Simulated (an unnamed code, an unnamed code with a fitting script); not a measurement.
# Mesh, cutoff and frequencies in RPA: BAs (F-43m), part 2 of 4

Aim: see which settings move the RPA energy of BAs (F-43m), and what they cost.

unnamed code; EXX+RPA on LDA, plane waves, norm-conserving pseudopotentials.

So far. Step 7 (Response cutoff, 4×4×4 mesh, cutoffs to 240 eV, 241 …): Extrapolated from these cutoffs, the correlation energy is -17.25 eV per atom (fit error 0.11); such a limit moves with the range of cutoffs.

In doubt: RPA on norm-conserving files with a d shell is listed as unsure, so the values of those runs are not to be relied on.

### Step 8. Bands, 4×4×4 mesh, cutoffs to 160 eV, 12 empty bands

Input file input.yaml:

```yaml
crystal:
  lattice:
    - [0.0, 2.3885, 2.3885]
    - [2.3885, 0.0, 2.3885]
    - [2.3885, 2.3885, 0.0]
  atoms:
    - { symbol: B, position: [0.0, 0.0, 0.0] }
    - { symbol: As, position: [0.75, 0.75, 0.75] }
kpoints:
  mp_grid: { grid: [4, 4, 4] }
hamiltonian:
  xc: lda
  pseudopotentials: { kind: nc, xc_functional: pbe }
scf:
  occupations: { method: fixed }
  lower_state_search: "off"
  convergence: { dr2_threshold: 1.0e-09 }
output:
  rpa_energy:
    ecut_chi_ladder: [96, 112, 128, 144, 160]
    long_wavelength: optical_limit
    n_empty_bands: 12
basis:
  ecutwfc: 1142.878222
  xc_grid: 3
```

On the command line:

```sh
dft run input.yaml --threads 8 --pin off --max-ram 18432MiB --backend cpu --events-out ev --progress --plain --runs-dir out
```

The log of the run:

```text
[...]
Crystal: 2 atoms, lattice volume = 27.252 Å³
Basis set: ecut = 1142.878222 eV, 2421 PW (Γ), exchange–correlation on 120×120×120 points (27 copies of the dense FFT grid, shifted against one another)
Bands: 13, of which v1, the nominal top of the filled ones, is band 9 counted from 1 (8 counted from 0)
Symmetry: 24 space group operations
[...]
k-points: 8 of 64 (time reversal used)
[...]
( 0.0000,  0.2500, -0.2500)    0.93006     0.147557           0.114781   0.081196
    ( 0.0000,  0.2500,  0.5000)    1.09059     0.186677           0.140562   0.108751
    ( 0.0000,  0.0000,  0.5000)    1.13908     0.191653           0.141211   0.115584
    ( 0.0000,  0.5000,  0.5000)    1.31530     0.243225           0.172408   0.151931
  core–valence xc dropped  : E_EXX =     -2542.811679 eV   E_EXX+RPA =     -2574.301832 eV
  core–valence xc semilocal: E_EXX =     -2893.156705 eV   E_EXX+RPA =     -2924.646858 eV
[key lines of the parts left out:]
SCF converged after 9 iterations
Free energy (F): -2957.561246 eV
Fermi energy:    11.134457 eV
```

It took 2.6 s on 8 threads of Arm Neoverse V2, shared host; peak memory 0.36 GiB; 15 s of CPU time.

Numbers from this step:

* exact exchange energy: -256.3855 eV
* RPA correlation energy: -31.49 eV

Extrapolated from these cutoffs, the correlation energy is -15.75 eV per atom (fit error 0.23); such a limit moves with the range of cutoffs.

### Step 9. Bands, 4×4×4 mesh, cutoffs to 160 eV, 12 empty bands, volume +5 %

input.yaml: that of step 8 with these lines changed.

```diff
@@ -2,5 +2,5 @@
   lattice:
-    - [0.0, 2.3885, 2.3885]
-    - [2.3885, 0.0, 2.3885]
-    - [2.3885, 2.3885, 0.0]
+    - [0.0, 2.4276626983, 2.4276626983]
+    - [2.4276626983, 0.0, 2.4276626983]
+    - [2.4276626983, 2.4276626983, 0.0]
   atoms:
```

The log of the run:

```text
[...]
Crystal: 2 atoms, lattice volume = 28.615 Å³
Basis set: ecut = 1142.878222 eV, 2565 PW (Γ), exchange–correlation on 120×120×120 points (27 copies of the dense FFT grid, shifted against one another)
Bands: 13, of which v1, the nominal top of the filled ones, is band 9 counted from 1 (8 counted from 0)
Symmetry: 24 space group operations
[...]
k-points: 8 of 64 (time reversal used)
[...]
( 0.0000,  0.2500, -0.2500)    0.91505     0.146334           0.114279   0.080053
    ( 0.0000,  0.2500,  0.5000)    1.07300     0.185079           0.139927   0.107279
    ( 0.0000,  0.0000,  0.5000)    1.12071     0.189751           0.140357   0.113922
    ( 0.0000,  0.5000,  0.5000)    1.29408     0.241066           0.171632   0.149786
  core–valence xc dropped  : E_EXX =     -2542.760098 eV   E_EXX+RPA =     -2574.176434 eV
  core–valence xc semilocal: E_EXX =     -2893.077528 eV   E_EXX+RPA =     -2924.493864 eV
[key lines of the parts left out:]
SCF converged after 9 iterations
Free energy (F): -2957.513563 eV
Fermi energy:    10.360831 eV
```

It took 2.7 s on 8 threads; peak memory 0.36 GiB.

This step gave:

```yaml
exact_exchange_energy: -255.4905 eV
rpa_correlation_energy: -31.42 eV
```

Extrapolated from these cutoffs, the correlation energy is -15.71 eV per atom (fit error 0.24); such a limit moves with the range of cutoffs.

### Step 10. Bands, 4×4×4 mesh, cutoffs to 160 eV, 37 empty bands

input.yaml, the sections that differ from step 9:

```yaml
crystal:
  lattice:
    - [0.0, 2.3885, 2.3885]
    - [2.3885, 0.0, 2.3885]
    - [2.3885, 2.3885, 0.0]
  atoms:
    - { symbol: B, position: [0.0, 0.0, 0.0] }
    - { symbol: As, position: [0.75, 0.75, 0.75] }
output:
  rpa_energy:
    ecut_chi_ladder: [96, 112, 128, 144, 160]
    long_wavelength: optical_limit
    n_empty_bands: 37
# kpoints, hamiltonian, scf, basis: as in step 9
```

The log of the run:

```text
[...]
Crystal: 2 atoms, lattice volume = 27.252 Å³
Basis set: ecut = 1142.878222 eV, 2421 PW (Γ), exchange–correlation on 120×120×120 points (27 copies of the dense FFT grid, shifted against one another)
Bands: 13, of which v1, the nominal top of the filled ones, is band 9 counted from 1 (8 counted from 0)
Symmetry: 24 space group operations
[...]
k-points: 8 of 64 (time reversal used)
[...]
( 0.0000,  0.2500, -0.2500)    0.93006     0.147557           0.124073   0.081226
    ( 0.0000,  0.2500,  0.5000)    1.09059     0.186677           0.154547   0.108800
    ( 0.0000,  0.0000,  0.5000)    1.13908     0.191653           0.156665   0.115633
    ( 0.0000,  0.5000,  0.5000)    1.31530     0.243225           0.196887   0.152037
  core–valence xc dropped  : E_EXX =     -2542.811679 eV   E_EXX+RPA =     -2574.219216 eV
  core–valence xc semilocal: E_EXX =     -2893.156705 eV   E_EXX+RPA =     -2924.564242 eV
[key lines of the parts left out:]
SCF converged after 9 iterations
Free energy (F): -2957.561246 eV
Fermi energy:    11.134457 eV
```

Elapsed: 3.1 s, on 8 threads; peak memory 0.42 GiB; 19 s of CPU time.

This step gave:

```
exact exchange energy  : -256.3855 eV
RPA correlation energy : -31.41 eV
```

Extrapolated from these cutoffs, the correlation energy is -15.70 eV per atom (fit error 0.23); such a limit moves with the range of cutoffs.

### Step 11. Bands, 4×4×4 mesh, cutoffs to 160 eV, 39 empty bands, volume +5 %

input.yaml, the sections that differ from step 10:

```yaml
crystal:
  lattice:
    - [0.0, 2.4276626983, 2.4276626983]
    - [2.4276626983, 0.0, 2.4276626983]
    - [2.4276626983, 2.4276626983, 0.0]
  atoms:
    - { symbol: B, position: [0.0, 0.0, 0.0] }
    - { symbol: As, position: [0.75, 0.75, 0.75] }
output:
  rpa_energy:
    ecut_chi_ladder: [96, 112, 128, 144, 160]
    long_wavelength: optical_limit
    n_empty_bands: 39
# kpoints, hamiltonian, scf, basis: as in step 10
```

The log of the run:

```text
[...]
Crystal: 2 atoms, lattice volume = 28.615 Å³
Basis set: ecut = 1142.878222 eV, 2565 PW (Γ), exchange–correlation on 120×120×120 points (27 copies of the dense FFT grid, shifted against one another)
Bands: 13, of which v1, the nominal top of the filled ones, is band 9 counted from 1 (8 counted from 0)
Symmetry: 24 space group operations
[...]
k-points: 8 of 64 (time reversal used)
[...]
( 0.0000,  0.2500, -0.2500)    0.91505     0.146334           0.123729   0.080083
    ( 0.0000,  0.2500,  0.5000)    1.07300     0.185079           0.154145   0.107328
    ( 0.0000,  0.0000,  0.5000)    1.12071     0.189751           0.156059   0.113970
    ( 0.0000,  0.5000,  0.5000)    1.29408     0.241066           0.196433   0.149890
  core–valence xc dropped  : E_EXX =     -2542.760098 eV   E_EXX+RPA =     -2574.095172 eV
  core–valence xc semilocal: E_EXX =     -2893.077528 eV   E_EXX+RPA =     -2924.412603 eV
[key lines of the parts left out:]
SCF converged after 9 iterations
Free energy (F): -2957.513563 eV
Fermi energy:    10.360831 eV
```

Elapsed: 3.2 s, on 8 threads; peak memory 0.44 GiB; 20 s of CPU time.

This step gave:

| Property | Result |
| --- | --- |
| exact exchange energy | -255.4905 eV |
| RPA correlation energy | -31.34 eV |

Extrapolated from these cutoffs, the correlation energy is -15.67 eV per atom (fit error 0.24); such a limit moves with the range of cutoffs.

### Step 12. k mesh, 3×3×3 mesh, cutoffs to 160 eV, 125 empty bands

input.yaml, the sections that differ from step 11:

```yaml
crystal:
  lattice:
    - [0.0, 2.3885, 2.3885]
    - [2.3885, 0.0, 2.3885]
    - [2.3885, 2.3885, 0.0]
  atoms:
    - { symbol: B, position: [0.0, 0.0, 0.0] }
    - { symbol: As, position: [0.75, 0.75, 0.75] }
kpoints:
  mp_grid: { grid: [3, 3, 3] }
output:
  rpa_energy:
    ecut_chi_ladder: [96, 112, 128, 144, 160]
    long_wavelength: optical_limit
    n_empty_bands: 125
# hamiltonian, scf, basis: as in step 11
```

The log of the run:

```text
[...]
Crystal: 2 atoms, lattice volume = 27.252 Å³
Basis set: ecut = 1142.878222 eV, 2421 PW (Γ), exchange–correlation on 120×120×120 points (27 copies of the dense FFT grid, shifted against one another)
Bands: 13, of which v1, the nominal top of the filled ones, is band 9 counted from 1 (8 counted from 0)
Symmetry: 24 space group operations
[...]
k-points: 4 of 27 (time reversal used)
[...]
E_c(E_cut→∞)            =       -31.615059 ± 0.443912 eV  (E_cut^-3/2 fit over 5 rungs)
[...]
( 0.0000,  0.0000,  0.3333)    0.75939     0.104496           0.097243   0.054973
    ( 0.0000,  0.3333,  0.3333)    0.87687     0.135609           0.125941   0.073011
    ( 0.0000,  0.3333, -0.3333)    1.24008     0.221204           0.201880   0.136168
  core–valence xc dropped  : E_EXX =     -2542.475825 eV   E_EXX+RPA =     -2574.090883 eV
  core–valence xc semilocal: E_EXX =     -2892.824790 eV   E_EXX+RPA =     -2924.439849 eV
[key lines of the parts left out:]
SCF converged after 8 iterations
Free energy (F): -2957.090941 eV
Fermi energy:    11.199051 eV
```

It took 2.3 s on 8 threads; peak memory 0.6 GiB.

This step gave:

| Property | Result |
| --- | --- |
| exact exchange energy | -256.6875 eV |
| RPA correlation energy | -31.62 eV |

Extrapolated from these cutoffs, the correlation energy is -15.81 eV per atom (fit error 0.22); such a limit moves with the range of cutoffs.

### Step 13. k mesh, 3×3×3 mesh, cutoffs to 160 eV, 131 empty bands, volume +5 %

input.yaml, the sections that differ from step 12:

```yaml
crystal:
  lattice:
    - [0.0, 2.4276626983, 2.4276626983]
    - [2.4276626983, 0.0, 2.4276626983]
    - [2.4276626983, 2.4276626983, 0.0]
  atoms:
    - { symbol: B, position: [0.0, 0.0, 0.0] }
    - { symbol: As, position: [0.75, 0.75, 0.75] }
output:
  rpa_energy:
    ecut_chi_ladder: [96, 112, 128, 144, 160]
    long_wavelength: optical_limit
    n_empty_bands: 131
# kpoints, hamiltonian, scf, basis: as in step 12
```

The log of the run:

```text
[...]
Crystal: 2 atoms, lattice volume = 28.615 Å³
Basis set: ecut = 1142.878222 eV, 2565 PW (Γ), exchange–correlation on 120×120×120 points (27 copies of the dense FFT grid, shifted against one another)
Bands: 13, of which v1, the nominal top of the filled ones, is band 9 counted from 1 (8 counted from 0)
Symmetry: 24 space group operations
[...]
k-points: 4 of 27 (time reversal used)
[...]
E_c(E_cut→∞)            =       -31.539607 ± 0.426810 eV  (E_cut^-3/2 fit over 5 rungs)
[...]
( 0.0000,  0.0000,  0.3333)    0.74714     0.103583           0.096609   0.054166
    ( 0.0000,  0.3333,  0.3333)    0.86272     0.134572           0.125277   0.072037
    ( 0.0000,  0.3333, -0.3333)    1.22007     0.219086           0.200504   0.134333
  core–valence xc dropped  : E_EXX =     -2542.440501 eV   E_EXX+RPA =     -2573.980108 eV
  core–valence xc semilocal: E_EXX =     -2892.761735 eV   E_EXX+RPA =     -2924.301342 eV
[key lines of the parts left out:]
SCF converged after 8 iterations
Free energy (F): -2957.056924 eV
Fermi energy:    10.423617 eV
```

Wall time 2.5 s (8 threads); peak memory 0.64 GiB.

This step gave:

```
exact exchange energy  : -255.7943 eV
RPA correlation energy : -31.54 eV
```

Extrapolated from these cutoffs, the correlation energy is -15.77 eV per atom (fit error 0.21); such a limit moves with the range of cutoffs.

### Step 14. k mesh, 5×5×5 mesh, cutoffs to 160 eV, 125 empty bands

input.yaml, the sections that differ from step 13:

```yaml
crystal:
  lattice:
    - [0.0, 2.3885, 2.3885]
    - [2.3885, 0.0, 2.3885]
    - [2.3885, 2.3885, 0.0]
  atoms:
    - { symbol: B, position: [0.0, 0.0, 0.0] }
    - { symbol: As, position: [0.75, 0.75, 0.75] }
kpoints:
  mp_grid: { grid: [5, 5, 5] }
output:
  rpa_energy:
    ecut_chi_ladder: [96, 112, 128, 144, 160]
    long_wavelength: optical_limit
    n_empty_bands: 125
# hamiltonian, scf, basis: as in step 13
```

The log of the run:

```text
[...]
Crystal: 2 atoms, lattice volume = 27.252 Å³
Basis set: ecut = 1142.878222 eV, 2421 PW (Γ), exchange–correlation on 120×120×120 points (27 copies of the dense FFT grid, shifted against one another)
Bands: 13, of which v1, the nominal top of the filled ones, is band 9 counted from 1 (8 counted from 0)
Symmetry: 24 space group operations
[...]
k-points: 10 of 125 (time reversal used)
[...]
( 0.0000,  0.2000, -0.2000)    0.74405     0.105661           0.098692   0.053523
    ( 0.0000,  0.2000,  0.4000)    0.87247     0.135319           0.125739   0.072371
    ( 0.0000,  0.0000,  0.4000)    0.91127     0.139357           0.128905   0.077492
    ( 0.0000,  0.4000,  0.4000)    1.05224     0.179206           0.165277   0.102582
  core–valence xc dropped  : E_EXX =     -2542.875123 eV   E_EXX+RPA =     -2574.230642 eV
  core–valence xc semilocal: E_EXX =     -2893.219094 eV   E_EXX+RPA =     -2924.574613 eV
[key lines of the parts left out:]
SCF converged after 9 iterations
Free energy (F): -2957.687165 eV
Fermi energy:    11.110915 eV
```

It took 13 s on 8 threads; peak memory 0.95 GiB; 87 s of CPU time.

This step gave:

| Quantity | Value |
| --- | --- |
| exact exchange energy | -256.2631 eV |
| RPA correlation energy | -31.36 eV |

Extrapolated from these cutoffs, the correlation energy is -15.68 eV per atom (fit error 0.22); such a limit moves with the range of cutoffs.

### Step 15. k mesh, 5×5×5 mesh, cutoffs to 160 eV, 131 empty bands, volume +5 %

input.yaml, the sections that differ from step 14:

```yaml
crystal:
  lattice:
    - [0.0, 2.4276626983, 2.4276626983]
    - [2.4276626983, 0.0, 2.4276626983]
    - [2.4276626983, 2.4276626983, 0.0]
  atoms:
    - { symbol: B, position: [0.0, 0.0, 0.0] }
    - { symbol: As, position: [0.75, 0.75, 0.75] }
output:
  rpa_energy:
    ecut_chi_ladder: [96, 112, 128, 144, 160]
    long_wavelength: optical_limit
    n_empty_bands: 131
# kpoints, hamiltonian, scf, basis: as in step 14
```

The log of the run:

```text
[...]
Crystal: 2 atoms, lattice volume = 28.615 Å³
Basis set: ecut = 1142.878222 eV, 2565 PW (Γ), exchange–correlation on 120×120×120 points (27 copies of the dense FFT grid, shifted against one another)
Bands: 13, of which v1, the nominal top of the filled ones, is band 9 counted from 1 (8 counted from 0)
Symmetry: 24 space group operations
[...]
k-points: 10 of 125 (time reversal used)
[...]
( 0.0000,  0.2000, -0.2000)    0.73204     0.104880           0.098144   0.052803
    ( 0.0000,  0.2000,  0.4000)    0.85840     0.134280           0.125020   0.071334
    ( 0.0000,  0.0000,  0.4000)    0.89657     0.138108           0.128006   0.076440
    ( 0.0000,  0.4000,  0.4000)    1.03526     0.177782           0.164318   0.101109
  core–valence xc dropped  : E_EXX =     -2542.819658 eV   E_EXX+RPA =     -2574.181750 eV
  core–valence xc semilocal: E_EXX =     -2893.136167 eV   E_EXX+RPA =     -2924.498258 eV
[key lines of the parts left out:]
SCF converged after 9 iterations
Free energy (F): -2957.636202 eV
Fermi energy:    10.337941 eV
```

Wall time 13 s (8 threads); peak memory 1 GiB; 92 s of CPU time.

This step gave:

```
exact exchange energy  : -255.3678 eV
RPA correlation energy : -31.36 eV
```

Extrapolated from these cutoffs, the correlation energy is -15.68 eV per atom (fit error 0.22); such a limit moves with the range of cutoffs.

### Step 16. Long-wave term, 4×4×4 mesh, cutoffs to 160 eV, 125 empty bands

input.yaml, the sections that differ from step 15:

```yaml
crystal:
  lattice:
    - [0.0, 2.3885, 2.3885]
    - [2.3885, 0.0, 2.3885]
    - [2.3885, 2.3885, 0.0]
  atoms:
    - { symbol: B, position: [0.0, 0.0, 0.0] }
    - { symbol: As, position: [0.75, 0.75, 0.75] }
kpoints:
  mp_grid: { grid: [4, 4, 4] }
output:
  rpa_energy:
    ecut_chi_ladder: [96, 112, 128, 144, 160]
    long_wavelength: neglected
    n_empty_bands: 125
# hamiltonian, scf, basis: as in step 15
```

The log of the run:

```text
[...]
Crystal: 2 atoms, lattice volume = 27.252 Å³
Basis set: ecut = 1142.878222 eV, 2421 PW (Γ), exchange–correlation on 120×120×120 points (27 copies of the dense FFT grid, shifted against one another)
Bands: 13, of which v1, the nominal top of the filled ones, is band 9 counted from 1 (8 counted from 0)
Symmetry: 24 space group operations
[...]
k-points: 8 of 64 (time reversal used)
[...]
( 0.0000,  0.5000,  0.5000)    1.31530     0.243225           0.221438   0.152037
  core–valence xc dropped  : E_EXX =     -2543.042955 eV   E_EXX+RPA =     -2574.177437 eV
  core–valence xc semilocal: E_EXX =     -2893.387981 eV   E_EXX+RPA =     -2924.522462 eV
  What `neglected` leaves out at Γ, estimated from the transfers near it (neglected_term; without a bound, in no energy above): E_x +0.218640 eV, E_c -0.094310 eV
    E_EXX+RPA with both: -2574.053107 eV (core–valence xc dropped), -2924.398133 eV (semilocal)
[key lines of the parts left out:]
SCF converged after 9 iterations
Free energy (F): -2957.561246 eV
Fermi energy:    11.134457 eV
```

Wall time 5.4 s (8 threads); peak memory 0.92 GiB; 36 s of CPU time.

This step gave:

```
exact exchange energy  : -256.6168 eV
RPA correlation energy : -31.13 eV
```

Extrapolated from these cutoffs, the correlation energy is -15.57 eV per atom (fit error 0.23); such a limit moves with the range of cutoffs.

### Step 17. Long-wave term, 4×4×4 mesh, cutoffs to 160 eV, 131 empty bands, volume +5 %

input.yaml, the sections that differ from step 16:

```yaml
crystal:
  lattice:
    - [0.0, 2.4276626983, 2.4276626983]
    - [2.4276626983, 0.0, 2.4276626983]
    - [2.4276626983, 2.4276626983, 0.0]
  atoms:
    - { symbol: B, position: [0.0, 0.0, 0.0] }
    - { symbol: As, position: [0.75, 0.75, 0.75] }
output:
  rpa_energy:
    ecut_chi_ladder: [96, 112, 128, 144, 160]
    long_wavelength: neglected
    n_empty_bands: 131
# kpoints, hamiltonian, scf, basis: as in step 16
```

The log of the run:

```text
[...]
Crystal: 2 atoms, lattice volume = 28.615 Å³
Basis set: ecut = 1142.878222 eV, 2565 PW (Γ), exchange–correlation on 120×120×120 points (27 copies of the dense FFT grid, shifted against one another)
Bands: 13, of which v1, the nominal top of the filled ones, is band 9 counted from 1 (8 counted from 0)
Symmetry: 24 space group operations
[...]
k-points: 8 of 64 (time reversal used)
[...]
( 0.0000,  0.2500, -0.2500)    0.91505     0.146334           0.135822   0.080082
    ( 0.0000,  0.2500,  0.5000)    1.07300     0.185079           0.170631   0.107327
    ( 0.0000,  0.0000,  0.5000)    1.12071     0.189751           0.173990   0.113966
    ( 0.0000,  0.5000,  0.5000)    1.29408     0.241066           0.220066   0.149887
  core–valence xc dropped  : E_EXX =     -2542.986406 eV   E_EXX+RPA =     -2574.050962 eV
  core–valence xc semilocal: E_EXX =     -2893.303837 eV   E_EXX+RPA =     -2924.368393 eV
[...]
[key lines of the parts left out:]
SCF converged after 9 iterations
Free energy (F): -2957.513563 eV
Fermi energy:    10.360831 eV
```

Run time: 5.7 s. Hardware: 8 threads; peak memory 0.99 GiB.

Numbers from this step:

```yaml
exact_exchange_energy: -255.7168 eV
rpa_correlation_energy: -31.06 eV
```

Extrapolated from these cutoffs, the correlation energy is -15.53 eV per atom (fit error 0.24); such a limit moves with the range of cutoffs.

(Part 2 of 4 ends here.)

[Paths, hosts, dates, memory and timing lines, banners, echoed tables and standing remarks are left out of the program output.]

[Logs are printed without paths, hosts, clocks, repeated set-up lines and the standing remarks that a program may print on its own settings, such as how far it seeks lower states.]

[Runs of the session that timed out or met a known fault of the program may be left out.]

[Hosts, paths, dates, database ids (printed as entryN), source tags and the programs' standing remarks are cut or masked in the printed files.]
